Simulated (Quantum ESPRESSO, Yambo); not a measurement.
# WS2 (2H monolayer): bands and cutoff in G0W0 with Yambo, part 2 of 2

Aim: raise bands and screening cutoff together for WS2 (2H monolayer) and follow gap.

Quantum ESPRESSO 7.5 and Yambo 5.3.0; PBE and many-body steps on it, plane waves. Known limits of the many-body steps: not at the basis limit; no spin-orbit coupling.

So far. Step 2 (Empty states on the mesh, 9×9×1 mesh, 200 bands): On this mesh the gap is 1.811 eV. Step 4 (51 bands, 95.2 eV): The gap on the mesh goes from 1.81 eV to 2.89 eV, a correction of +1.08 eV.

### 5. 99 bands, 129.3 eV

Level of this step: G0W0 on PBE, plane waves, norm-conserving pseudopotentials (Yambo).

The input, gw2.in:

```
HF_and_locXC
gw0
dyson
ppa
em1d
rim_cut
rim_w
RandQpts= 3000000
RandGvec= 100 RL
CUTGeo= "slab z"
RandGvecW= 9 RL
EXXRLvcs= 62 Ry
VXCRLvcs= 248 Ry
Chimod= "HARTREE"
% BndsRnXp
 1 | 99 |
%
NGsBlkXp= 9.5 Ry
% LongDrXp
 1 | 1 | 0 |
%
% GbndRnge
 1 | 99 |
%
DysSolver= "n"
ExtendOut
PPAPntXp= 27.21138 eV
% QPkrange
 12 | 12 | 12 | 15 |
 1 | 1 | 12 | 15 |
%
```

Started as:

```sh
$ OMP_NUM_THREADS=1 mpirun -n 4 yambo -F gw2.in -J gw2 -C gw2 > gw2.log
```

Log:

```text
 Yambo, version 5.3.0

 [02] CORE Variables Setup
 =========================

  [... cell, symmetries and grids as in the set-up ...]

  [02.05] Energies & Occupations
  ==============================

  [X] === General ===
  [X] Electronic Temperature                        :  0.000000  0.000000 [eV K]
  [X] Bosonic    Temperature                        :  0.000000  0.000000 [eV K]
  [X] Finite Temperature mode                       : no
  [X] El. density                                   :  0.18473E+24 [cm-3]
  [X] Fermi Level                                   :  0.647322 [eV]

  [X] === Gaps and Widths ===
  [X] Conduction Band Min                           :  1.810782 [eV]
  [X] Valence Band Max                              :  0.000000 [eV]
  [X] Filled Bands                                  :  13
  [X] Empty Bands                                   :   14  200
  [X] Direct Gap                                    :  1.810782 [eV]
  [X] Direct Gap localized at k                     :  12
  [X] Indirect Gap                                  :  1.810782 [eV]
  [X] Indirect Gap between kpts                     :  12  12
  [X] Last valence band width                       :  1.187659 [eV]
  [X] 1st conduction band width                     :  1.059072 [eV]

 [03] Transferred momenta grid and indexing
 ==========================================

 IBZ Q-points                                      :  12
 BZ  Q-points                                      :   81

 K/Q-points units:
 rlu = crystal or reduced units; cc = cartesian coordinates; iku = interal k-units

 Q [ 1]         [rlu]:  0.000000  0.000000  0.000000
 Q [ 2]         [rlu]: -0.63764E-17  0.11111       0.0000
 Q [ 3]         [rlu]: -0.12753E-16  0.22222       0.0000
[...]
< -Wc [Q = 1] > 0.278168E-1 0.392617E-4 * < -Wc [Q = 2] > 0.005188 0.005069
   < -Wc [Q = 3] > 0.001077 0.001061 * < -Wc [Q = 4] > 0.389852E-3 0.386466E-3
   < -Wc [Q = 5] > 0.183611E-3 0.182589E-3 * < -Wc [Q = 6] > 0.001524 0.001497
   < -Wc [Q = 7] > 0.537439E-3 0.532092E-3 * < -Wc [Q = 8] > 0.242114E-3 0.240673E-3
   < -Wc [Q = 9] > 0.127470E-3 0.126946E-3 * < -Wc [Q = 10] > 0.269327E-3 0.267705E-3
   < -Wc [Q = 11] > 0.146557E-3 0.145976E-3 * < -Wc [Q = 12] > 0.905772E-4 0.903212E-4

  Comparison between head Wc = W - v averages: < Wc > [au] RIM-W/RIM

   < -Wc [G = 1,G`=0] > 0.278168E-1 0.392617E-4 * < -Wc [G = 2,G`=0] >-0.001383 0.000000
   < -Wc [G = 3,G`=0] >-0.001383 0.000000 * < -Wc [G = 4,G`=0] >-0.593621E-6  0.00000
   < -Wc [G = 5,G`=0] >-0.593621E-6  0.00000 * < -Wc [G = 6,G`=0] > 0.100028E-3  0.00000
   < -Wc [G = 7,G`=0] > 0.100028E-3  0.00000 * < -Wc [G = 8,G`=0] >-0.142937E-4  0.00000
   < -Wc [G = 9,G`=0] >-0.142937E-4  0.00000

 [10] G0W0 (W PPA)
 =================

 [  GW  ] Bands range     :    1   99
 [GW/PPA] G damping       :  0.100000 [eV]

 QP @ state[ 1 ] K range:  1  1
 QP @ state[ 1 ] b range:  12  15
 QP @ state[ 2 ] K range:  12  12
 QP @ state[ 2 ] b range:  12  15

  Sc/G bands                                       :    1   99
  Sc/G damping                                     :  0.100000 ev
  Sc bands terminator                              : no
  Sx RL components                                 :   7845

  QP @ state[ 1 ] K range                          :  1  1
  QP @ state[ 1 ] b range                          :  12  15
  QP @ state[ 2 ] K range                          :  12  12
  QP @ state[ 2 ] b range                          :  12  15
  GF energies kind                                 : Perdew, Burke & Ernzerhof(X)+Perdew, Burke & Ernzerhof(C)
  GF WF`s kind                                     : Perdew, Burke & Ernzerhof(X)+Perdew, Burke & Ernzerhof(C)
  Xs energies kind                                 : Perdew, Burke & Ernzerhof(X)+Perdew, Burke & Ernzerhof(C)
  Xs WF`s kind                                     : Perdew, Burke & Ernzerhof(X)+Perdew, Burke & Ernzerhof(C)

 [14] Game Over & Game summary
```

This step gave:

| Property | Result |
| --- | --- |
| G0W0 gap on the points computed | 2.865 eV |
| starting gap on the mesh | 1.811 eV |
| k of the valence top | 0.3333, 0.3333, 0 |
| k of the conduction bottom | 0.3333, 0.3333, 0 |
| least direct G0W0 gap on the computed points | 2.865 eV |
| Z at the valence top | 0.7676 |
| Z at the conduction bottom | 0.7673 |

Against G0W0 in Yambo (9×9×1 mesh, 51 bands, screening to 95.2 eV, Godby-Needs plasmon pole), the gap moves by −0.022 eV.

### 6. 200 bands, 163.3 eV

gw3.in, as its differences from gw2.in of step 5:

```diff
@@ -15,5 +15,5 @@
 % BndsRnXp
- 1 | 99 |
+ 1 | 200 |
 %
-NGsBlkXp= 9.5 Ry
+NGsBlkXp= 12 Ry
 % LongDrXp
@@ -22,3 +22,3 @@
 % GbndRnge
- 1 | 99 |
+ 1 | 200 |
 %
```

Started as:

```sh
$ OMP_NUM_THREADS=1 mpirun -n 4 yambo -F gw3.in -J gw3 -C gw3 > gw3.log
```

Log:

```text
 Yambo, version 5.3.0

 [02] CORE Variables Setup
 =========================

  [... cell, symmetries and grids as in the set-up ...]

  [02.05] Energies & Occupations
  ==============================

  [X] === General ===
  [X] Electronic Temperature                        :  0.000000  0.000000 [eV K]
  [X] Bosonic    Temperature                        :  0.000000  0.000000 [eV K]
  [X] Finite Temperature mode                       : no
  [X] El. density                                   :  0.18473E+24 [cm-3]
[...]
QP @ state[ 1 ] b range                          :  12  15
  QP @ state[ 2 ] K range                          :  12  12
  QP @ state[ 2 ] b range                          :  12  15
  GF energies kind                                 : Perdew, Burke & Ernzerhof(X)+Perdew, Burke & Ernzerhof(C)
  GF WF`s kind                                     : Perdew, Burke & Ernzerhof(X)+Perdew, Burke & Ernzerhof(C)
  Xs energies kind                                 : Perdew, Burke & Ernzerhof(X)+Perdew, Burke & Ernzerhof(C)
  Xs WF`s kind                                     : Perdew, Burke & Ernzerhof(X)+Perdew, Burke & Ernzerhof(C)

 [14] Game Over & Game summary
```

Numbers from this step:

```yaml
g0w0_gap_on_the_points_computed: 2.834 eV
starting_gap_on_the_mesh: 1.811 eV
k_of_the_valence_top: 0.3333, 0.3333, 0
k_of_the_conduction_bottom: 0.3333, 0.3333, 0
least_direct_g0w0_gap_on_the_computed_points: 2.834 eV
```

Against G0W0 in Yambo (9×9×1 mesh, 99 bands, screening to 129.3 eV, Godby-Needs plasmon pole), the gap moves by −0.031 eV.

### 7. The runs together

| run | mesh | bands | screening cutoff (eV) | DFT gap (eV) | gap on the mesh (eV) | direct (eV) |
| --- | --- | --- | --- | --- | --- | --- |
| 51 bands, 95.2 eV | 9×9×1 | 51 | 95.2 | 1.811 | 2.888 | 2.888 |
| 99 bands, 129.3 eV | 9×9×1 | 99 | 129.3 | 1.811 | 2.865 | 2.865 |
| 200 bands, 163.3 eV | 9×9×1 | 200 | 163.3 | 1.811 | 2.834 | 2.834 |

### 8. Results

| Item | Value |
| --- | --- |
| 51 bands, 95.2 eV | 2.888 eV |
| 99 bands, 129.3 eV | 2.865 eV |
| 200 bands, 163.3 eV | 2.834 eV |
| known limits | not at the basis limit; no spin-orbit coupling |

From the first rung to the last the gap moves by −0.05 eV. The steps are not yet shrinking, so no limit is drawn. In the G0W0 runs levels were corrected at 2 k points alone, so a gap called «on the mesh» is the least over those, and an edge elsewhere would be missed. The many-body steps are scalar-relativistic: spin-orbit coupling is not in them.

[Paths, hosts, dates, memory and timing lines, banners, echoed tables and standing remarks are left out of the program output.]

[Logs are printed without paths, hosts, clocks, repeated set-up lines and the standing remarks that a program may print on its own settings, such as how far it seeks lower states.]

[Runs of the session that timed out or met a known fault of the program may be left out.]

[Hosts, paths, dates, database ids (printed as entryN), source tags and the programs' standing remarks are cut or masked in the printed files.]
